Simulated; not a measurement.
# ZrPbO3 (model cell, started as cubic perovskite with Zr in the octahedra): following an unstable mode, part 2 of 3

Aim: this structure of ZrPbO3 (model cell, started as cubic perovskite with Zr in the octahedra) is to be tested for unstable modes, and one is followed downhill.

DFT LDA, scalar-relativistic, plane waves, PAW; PAW set soft_1.

So far, highest frequency on the path or at a solved wavevector (cm⁻¹): step 2 (phonons on a q mesh) 858. Also lowest frequency on the path (cm⁻¹): step 2 -193.

### 4. The mode frozen in, largest atomic shift 0.32 Å

The atoms are moved along the unstable eigenvector, the largest shift by 0.32 Å, with the cell fixed.

input.yaml

```yaml
crystal:
  lattice:
    - [4.108431557, 4.108431557, 0.0]
    - [4.108431557, 0.0, 4.108431557]
    - [4.108431557, 0.0, -4.108431557]
  atoms:
    - { symbol: Pb, position: [0.0, 0.0, 0.0] }
    - { symbol: Pb, position: [0.0, 0.5, 0.5] }
    - { symbol: Zr, position: [0.5, 0.25, 0.75] }
    - { symbol: Zr, position: [0.5, 0.75, 0.25] }
    - { symbol: O, position: [0.5550755603, 0.0, 0.0] }
    - { symbol: O, position: [0.4449244397, 0.5, 0.5] }
    - { symbol: O, position: [0.0, 0.4449244397, 0.0] }
    - { symbol: O, position: [0.0, 0.0550755603, 0.5] }
    - { symbol: O, position: [0.5550755603, -0.0550755603, 0.5] }
    - { symbol: O, position: [0.4449244397, 0.5550755603, 0.0] }
kpoints:
  mp_grid: { grid: [8, 8, 8] }
hamiltonian:
  xc: lda
  pseudopotentials: { kind: paw, paw: { folder: soft_1 }, xc_functional: pbe }
scf:
  occupations: { method: gaussian, width: 0.02 }
output:
  forces: true
  stress: true
  eigenvalues: true
```

Command:

```bash
$ dft run input.yaml --threads 4 --pin off --max-ram 16384MiB --backend cpu --events-out ev --progress --plain --runs-dir out
```

Numbers of over 12 decimals in the logs are rounded to 6 here.

Log:

```text
[...]
Crystal: 10 atoms, lattice volume = 138.694 Å³
Basis set: ecut = 420 eV, 2733 PW (Γ)
Bands: 54, of which v1, the nominal top of the filled ones, is band 44 counted from 1 (43 counted from 0)
Symmetry: 12 space group operations
[...]
k-points: 65 of 512
[...]
k-point 0: bands = [... 40 lower, 9.2986, 9.4828, 9.4828, 9.5836, 13.4297, 13.4297, 13.4532, 15.7535, ... 5 higher]
  k-point 1: bands = [... 40 lower, 9.1547, 9.4565, 9.4565, 9.5933, 13.5773, 13.5981, 13.5981, 15.2597, ... 5 higher]
  k-point 2: bands = [... 40 lower, 9.2703, 9.3319, 9.3319, 9.5713, 13.7568, 14.0285, 14.0285, 14.2415, ... 5 higher]
  k-point 64: bands = [... 40 lower, 8.9082, 9.0860, 9.2297, 9.6036, 13.1298, 13.8814, 14.1453, 14.4370, ... 5 higher]
[key lines of the parts left out:]
SCF converged after 7 iterations
Free energy (F): -34704.943222 eV
Fermi energy:    11.362691 eV
P = ⅓ Tr σ = -2.3449 GPa (-23.449 kbar)
```

Wall time 7.6 s (4 threads of Arm Neoverse V1, shared host); peak memory 0.69 GiB; 29 s of CPU time.

Numbers from this step:

| Quantity | Value |
| --- | --- |
| pressure | -2.345 GPa |
| gap on the k-mesh | 2.664 eV |
| energy from the undistorted cell | -42.80 meV/atom |

The energy, extrapolated to zero smearing, is -42.80 meV/atom against the undistorted cell.

The run ends at a pressure of -2.34 GPa, with forces up to 0.21 eV/Å.

### 5. Energy along the mode, all amplitudes (two of the runs are shown above)

An imaginary frequency means negative curvature, so the energy should fall and then rise again as anharmonic terms take over.

This step gave:

```
depth at the lowest point sampled  : 42.80 meV/atom
largest atomic shift at that point : 0.32 Å
```

Energy from the parent against largest atomic shift:

| largest atomic shift (Å) | energy from the parent (meV/atom) |
| --- | --- |
| 0.000 | 0 |
| 0.040 | -1.04 |
| 0.080 | -4.10 |
| 0.140 | -11.9 |
| 0.220 | -26.1 |
| 0.320 | -42.8 |
| 0.450 | -42.4 |
| 0.600 | 32.4 |

Displacement at unit largest shift by atom:

| atom | x (Å) | y (Å) | z (Å) | size |
| --- | --- | --- | --- | --- |
| Pb1 | 0.000 | 0.000 | 0.000 | 0.000 |
| Pb2 | 0.000 | 0.000 | 0.000 | 0.000 |
| Zr3 | 0.000 | 0.000 | 0.000 | 0.000 |
| Zr4 | 0.000 | 0.000 | 0.000 | 0.000 |
| O5 | 0.707 | 0.707 | 0.000 | 1.000 |
| O6 | -0.707 | -0.707 | 0.000 | 1.000 |
| O7 | -0.707 | 0.000 | -0.707 | 1.000 |
| O8 | 0.707 | 0.000 | 0.707 | 1.000 |
| O9 | 0.000 | 0.707 | -0.707 | 1.000 |
| O10 | 0.000 | -0.707 | 0.707 | 1.000 |

The lowest of the steps tried is at 0.32 Å, 42.8 meV/atom below the parent; the bottom of the well need not coincide with a step.

### 6. Relaxation from the frozen mode

Starting from the lowest point found, all atoms and the cell are let go, so that strain and other modes of the same symmetry can join in.

Changes to input.yaml since step 4:

```diff
@@ -22,3 +22,3 @@
 scf:
-  occupations: { method: gaussian, width: 0.02 }
+  occupations: { method: fixed }
 output:
@@ -27 +27,10 @@
   eigenvalues: true
+  write_density: true
+  write_potential: true
+  elf: true
+  volumetric_format: npy
+relax:
+  adjacent_minimum: "off"
+  f_tol: 0.002
+  max_steps: 120
+  cell: { stress_tol: 0.03 }
```

Log:

```text
[...]
Crystal: 10 atoms, lattice volume = 138.694 Å³
Basis set: ecut = 420 eV, 2733 PW (Γ)
Bands: 54, of which v1, the nominal top of the filled ones, is band 44 counted from 1 (43 counted from 0)
Symmetry: 12 space group operations
[...]
k-points: 65 of 512
[...]
SCF iter   1: F=—  HF=-34707.346939 eV  |F-HF|=—  |Δ(HF+E_count)|=         —  Δρ=5.38e-2  dr2=6.77e0  ethr=3.10e-3  ⟨swp⟩=4.9  Hψ=11218  notcnv=0  defer=466
[...]
SCF iter   8: F=-34704.943222 eV  HF=-34704.943222 eV  |F-HF|=1.18e-8  |Δ(HF+E_count)|=  9.02e-10  Δρ=4.34e-6  dr2=2.52e-8  ethr=1.14e-10  ⟨swp⟩=17.1  Hψ=30302  notcnv=0
SCF 1 converged in 8 iterations: F = -34704.943222 eV  dr2 = 2.52e-8
[...]
relax step   1: F+E_penalty+E_count = -34704.94322163 eV  Δ(F+E_penalty+E_count) = +0.000e0 eV  max|allowed force component| = 1.468e-1 eV/Å  Δτ_max = 0.0000 Å  P = -2.345 GPa  Ω = 138.694 Å³  (8 SCF iters, dr2 threshold 1.00e-7 eV, accepted)
Crystal: 10 atoms, lattice volume = 134.862 Å³
Basis set: ecut = 420 eV, 2685 PW (Γ)
[...]
iter 1 solved again at ethr=2.92e-5 eV; its pass at ethr=3.10e-3 eV (dr2=2.57e-2 eV) is discarded
[...]
SCF iter   6: F=-34705.015260 eV  HF=-34705.015260 eV  |F-HF|=3.17e-9  |Δ(HF+E_count)|=   7.35e-8  Δρ=4.23e-6  dr2=1.99e-8  ethr=7.18e-10  ⟨swp⟩=6.9  Hψ=22598  notcnv=0
SCF 2 converged in 6 iterations: F = -34705.015260 eV  dr2 = 1.99e-8
relax step   2: F+E_penalty+E_count = -34705.01525962 eV  Δ(F+E_penalty+E_count) = -7.204e-2 eV  max|allowed force component| = 7.169e-2 eV/Å  Δτ_max = 0.0599 Å  P = +1.913 GPa  Ω = 134.862 Å³  energy of the carried Pulay correction = +1.059e-2 eV  (6 SCF iters, dr2 threshold 1.00e-6 eV, accepted)
Crystal: 10 atoms, lattice volume = 135.447 Å³
[...]
SCF iter   5: F=-34705.024587 eV  HF=-34705.024587 eV  |F-HF|=2.47e-10  |Δ(HF+E_count)|=   4.24e-7  Δρ=1.03e-5  dr2=1.20e-7  ethr=1.14e-9  ⟨swp⟩=19.0  Hψ=34128  notcnv=0
SCF 3 converged in 5 iterations: F = -34705.024587 eV  dr2 = 1.20e-7
  Residual-converged pass: ⟨swp⟩=1.0  Hψ=3773  notcnv=0  max |occ|·‖R‖ = 7.1e-9 eV (tolerance 1.0e-8 eV)  dr2=1.20e-7  dr2_onsite=1.21e-9  max |Δocc| = 0.0e0
relax step   3: F+E_penalty+E_count = -34705.02458684 eV  Δ(F+E_penalty+E_count) = -9.327e-3 eV  max|allowed force component| = 3.081e-2 eV/Å  Δτ_max = 0.0093 Å  P = +1.158 GPa  Ω = 135.447 Å³  energy of the carried Pulay correction = +8.954e-3 eV  (5 SCF iters, dr2 threshold 1.00e-6 eV, accepted)
[...]
relax step   4: F+E_penalty+E_count = -34705.02730718 eV  Δ(F+E_penalty+E_count) = -2.720e-3 eV  max|allowed force component| = 4.591e-3 eV/Å  Δτ_max = 0.0118 Å  P = -0.065 GPa  Ω = 136.161 Å³  energy of the carried Pulay correction = +6.965e-3 eV  (5 SCF iters, dr2 threshold 1.00e-6 eV, accepted)
[...]
relax step   5: F+E_penalty+E_count = -34705.02742792 eV  Δ(F+E_penalty+E_count) = -1.207e-4 eV  max|allowed force component| = 4.748e-5 eV/Å  Δτ_max = 0.0016 Å  P = -0.001 GPa  Ω = 136.134 Å³  energy of the carried Pulay correction = +7.042e-3 eV  (5 SCF iters, dr2 threshold 1.77e-8 eV, accepted)
[...]
relax step   6: F+E_penalty+E_count = -34705.02114774 eV  Δ(F+E_penalty+E_count) = +6.280e-3 eV  max|allowed force component| = 7.904e-7 eV/Å  Δτ_max = 0.0000 Å  P = -0.080 GPa  Ω = 136.134 Å³  stress off target by 1.16e-1 GPa  SCF on the basis re-selected at this cell (its energy is not comparable with the rows above)  (5 SCF iters)
[...]
relax step   7: F+E_penalty+E_count = -34705.02135513 eV  Δ(F+E_penalty+E_count) = -2.074e-4 eV  max|allowed force component| = 8.004e-5 eV/Å  Δτ_max = 0.0003 Å  P = -0.001 GPa  Ω = 136.068 Å³  energy of the carried Pulay correction = +1.841e-4 eV  (4 SCF iters, dr2 threshold 3.35e-8 eV, accepted)
[...]
SCF iter   5: F=-34705.021166 eV  HF=-34705.021166 eV  |F-HF|=1.46e-11  |Δ(HF+E_count)|=  2.91e-11  Δρ=8.35e-8  dr2=6.90e-12  ethr=1.00e-12  ⟨swp⟩=13.2  Hψ=22290  notcnv=0
SCF 8 converged in 5 iterations: F = -34705.021166 eV  dr2 = 6.90e-12
relax step   8: F+E_penalty+E_count = -34705.02116624 eV  Δ(F+E_penalty+E_count) = +1.889e-4 eV  max|allowed force component| = 7.108e-5 eV/Å  Δτ_max = 0.0000 Å  P = -0.002 GPa  Ω = 136.068 Å³  stress off target by 2.22e-3 GPa  SCF on the basis re-selected at this cell (its energy is not comparable with the rows above)  (5 SCF iters)
[...]
SCF converged after 5 iterations
Free energy (F): -34705.021166 eV
[...]
Internal energy: -34705.021166 eV  (E = F + TS)
E sigma→0 (E₀):  -34705.021166 eV
Fermi energy:    10.505972 eV
[...]
--- Forces (eV/Å), atoms counted from 1 ---
  atom   1  Pb    -0.00000000    -0.00000000     0.00000000
  atom   2  Pb    -0.00000000     0.00000000    -0.00000000
  atom   3  Zr     0.00000000     0.00000000    -0.00000000
  atom   4  Zr    -0.00000000     0.00000000     0.00000000
  atom   5  O      0.00007108     0.00007108     0.00000000
  atom   6  O     -0.00007108    -0.00007108    -0.00000000
  atom   7  O     -0.00007108    -0.00000000    -0.00007108
  atom   8  O      0.00007108     0.00000000     0.00007108
  atom   9  O     -0.00000000     0.00007108    -0.00007108
  atom  10  O      0.00000000    -0.00007108     0.00007108
  max |Σ_I F_I| component: 2.20e-17 eV/Å
--- Stress (GPa, compression-positive) ---
       -0.002192      -0.000032      -0.000032
       -0.000032      -0.002192       0.000032
       -0.000032       0.000032      -0.002192
  P = ⅓ Tr σ = -0.0022 GPa (-0.022 kbar)
--- Band table (eV; the first three rows and the last of 65) ---
  k-point 0: bands = [... 40 lower, 9.6118, 9.6328, 9.6328, 9.8311, 13.7401, 13.7496, 13.7496, 16.3314, ... 6 higher]
  k-point 1: bands = [... 40 lower, 9.6259, 9.6259, 9.6598, 9.8703, 13.8492, 13.9149, 13.9149, 15.7985, ... 6 higher]
  k-point 2: bands = [... 40 lower, 9.5220, 9.5220, 9.7969, 9.8919, 13.9702, 14.3343, 14.3343, 14.6700, ... 6 higher]
  k-point 64: bands = [... 40 lower, 9.1690, 9.3757, 9.5555, 10.0400, 13.6859, 14.0909, 14.6070, 14.7472, ... 6 higher]
--- Relaxed structure (6 steps of the walk, 6 accepted, 2 SCFs on fresh bases) ---
  F+E_penalty+E_count = -34705.02116624 eV   max|allowed force component| = 7.108e-5 eV/Å   (the final SCF, on the basis selected at the relaxed cell)
  cell:  # Å, volume = 136.0681 Å³
    - [4.101040, 4.101040, 3.469446951953614e-18]
    - [4.101040, 0.0, 4.101040]
    - [4.063803, 0.037237, -4.063803]
  atoms:
    - { symbol: Pb, position: [7.177994493144175e-19, -5.172378384765659e-19, -5.383495869858141e-19] }
    - { symbol: Pb, position: [8.876905287225068e-19, 0.5, 0.5] }
    - { symbol: Zr, position: [0.5, 0.25, 0.750000] }
    - { symbol: Zr, position: [0.5, 0.750000, 0.250000] }
    - { symbol: O, position: [0.568790, 0, 0] }
    - { symbol: O, position: [0.431210, 0.500000, 0.500000] }
    - { symbol: O, position: [1.3010426069826053e-18, 0.431210, 0.0] }
    - { symbol: O, position: [-8.673617379884035e-19, 0.068790, 0.5] }
    - { symbol: O, position: [0.568790, -0.068790, 0.5] }
    - { symbol: O, position: [0.431210, 0.568790, 1.1102230246251565e-16] }
```

The job ended after 71 s (4 threads; peak memory 0.73 GiB; 4.6 min of CPU time).

Step by step:

| step | energy less that of the first step (eV) | largest force component (eV/Å) | pressure (GPa) | volume (Å³) |
| --- | --- | --- | --- | --- |
| 1 | 0.0000 | 0.1468 | -2.34 | 138.69 |
| 2 | -0.0720 | 0.0717 | 1.91 | 134.86 |
| 3 | -0.0814 | 0.0308 | 1.16 | 135.45 |
| 4 | -0.0841 | 0.0046 | -0.07 | 136.16 |
| 5 | -0.0842 | 0.0000 | 0.00 | 136.13 |
| 6* | -0.0779 | 0.0000 | -0.08 | 136.13 |
| 7 | -0.0781 | 0.0001 | 0.00 | 136.07 |
| 8* | -0.0779 | 0.0001 | 0.00 | 136.07 |

Relaxation steps marked * repeat the geometry before them on a plane-wave basis chosen anew for their cell, so energy and pressure can jump there.

The run keeps the 12 symmetry operations that it works with, so distortions that break them were not tested.

| conventional cell, symmetrised | before | after | change |
| --- | --- | --- | --- |
| a (Å) | 5.810 | 5.800 | -0.2 % |
| b (Å) | 5.810 | 5.800 | -0.2 % |
| c (Å) | 14.232 | 14.013 | -1.5 % |
| volume (Å³/atom) | 13.87 | 13.61 | -1.9 % |

The atoms that moved most (Å, as changes of fractional coordinates times the final cell):

| atom | dx | dy | dz | length |
| --- | --- | --- | --- | --- |
| O5 | 0.056 | 0.056 | 0.000 | 0.080 |
| O8 | 0.056 | 0.000 | 0.056 | 0.080 |
| O9 | 0.000 | 0.056 | -0.056 | 0.080 |
| O10 | 0.000 | -0.056 | 0.056 | 0.080 |
| O7 | -0.056 | 0.000 | -0.056 | 0.080 |
| O6 | -0.056 | -0.056 | 0.000 | 0.080 |

Final coordinates:

```cif
data_structure
_symmetry_space_group_name_H-M 'P 1'
_symmetry_Int_Tables_number 1
_cell_length_a 5.7997
_cell_length_b 5.7997
_cell_length_c 5.7472
_cell_angle_alpha 90.000
_cell_angle_beta 59.697
_cell_angle_gamma 60.000
_cell_volume 136.07
loop_
_atom_site_label
_atom_site_type_symbol
_atom_site_fract_x
_atom_site_fract_y
_atom_site_fract_z
_atom_site_occupancy
Pb1 Pb 0.00000 0.00000 0.00000 1
Pb2 Pb 0.00000 0.50000 0.50000 1
Zr3 Zr 0.50000 0.25000 0.75000 1
Zr4 Zr 0.50000 0.75000 0.25000 1
O5 O 0.56879 0.00000 0.00000 1
O6 O 0.43121 0.50000 0.50000 1
O7 O 0.00000 0.43121 0.00000 1
O8 O 0.00000 0.06879 0.50000 1
O9 O 0.56879 0.93121 0.50000 1
O10 O 0.43121 0.56879 0.00000 1
```

This step gave:

```yaml
pressure: -0.002192 GPa
gap_on_the_k_mesh: 2.695 eV
volume_per_atom: 13.61 Å³
```

Electrostatic potential energy in the ac plane of the conventional cell at fractional y = 0.000, with atoms of Pb and Zr and O within 0.2 Å of it. With pseudopotentials it is smooth inside the atoms' cores, unlike the true potential.

Ten even steps from '_' (-40 eV) to '@' (15 eV), each cell a mean:
```
__..++%%@@@@@@@@@@@@@@@@%%##::__
++**%%@@@@@@@@@@@@@@##==++%%##++
@@@@@@@@@@@@@@@@@@@@%%**##@@@@@@
%%@@@@@@@@@@@@@@@@@@@@@@@@@@@@@@
--==##@@@@@@%%%%@@@@@@@@@@%%++--
::..--%%@@**::..++@@@@@@@@**::::
::..==%%@@##----**@@@@@@@@**::..
++**%%@@@@@@@@@@@@@@@@@@@@@@##++
@@@@@@@@@@@@@@@@@@@@@@@@@@@@@@@@
%%@@@@@@@@@@@@@@@@@@##==**@@@@%%
--==##@@@@@@@@@@@@@@%%**##%%**--
____==%%@@@@@@@@@@@@@@@@@@**..__
__..++%%@@@@@@@@@@@@@@@@@@**::__
++**%%##==++@@@@@@@@@@@@@@@@##++
@@@@@@%%**##@@@@@@@@@@@@@@@@@@@@
%%@@@@@@@@@@@@@@@@@@@@@@@@@@@@@@
--==##@@@@@@@@@@%%%%@@@@@@%%++--
::..--%%@@@@@@##::..==%%@@**::::
::..==%%@@@@@@%%==::++@@@@**::..
++**%%@@@@@@@@@@@@@@@@@@@@@@##++
@@@@@@@@@@@@@@@@@@@@@@@@@@@@@@@@
%%@@@@##==++@@@@@@@@@@@@@@@@@@%%
--++####**##@@@@@@@@@@@@@@%%**--
____==%%@@@@@@@@@@@@@@@@@@**..__
```
Columns run along a (5.8 Å; values clipped at the 3rd and 97th percentile), rows up along c (14.0 Å), edges of the conventional cell, whose origin can differ from the input's. Atoms in or near the plane, at fractional coordinates: Pb at (0.00, 0.75), Pb at (0.00, 0.25), Zr at (0.00, 0.50), Zr at (0.00, 0.00), O at (0.43, 0.75), O at (0.57, 0.25).

(Continued in part 3 of 3.)

[Logs are printed without paths, hosts, clocks, repeated set-up lines and the standing remarks that a program may print on its own settings, such as how far it seeks lower states.]

[Hosts, paths, dates, database ids (printed as entryN), source tags and the programs' standing remarks are cut or masked in the printed files.]
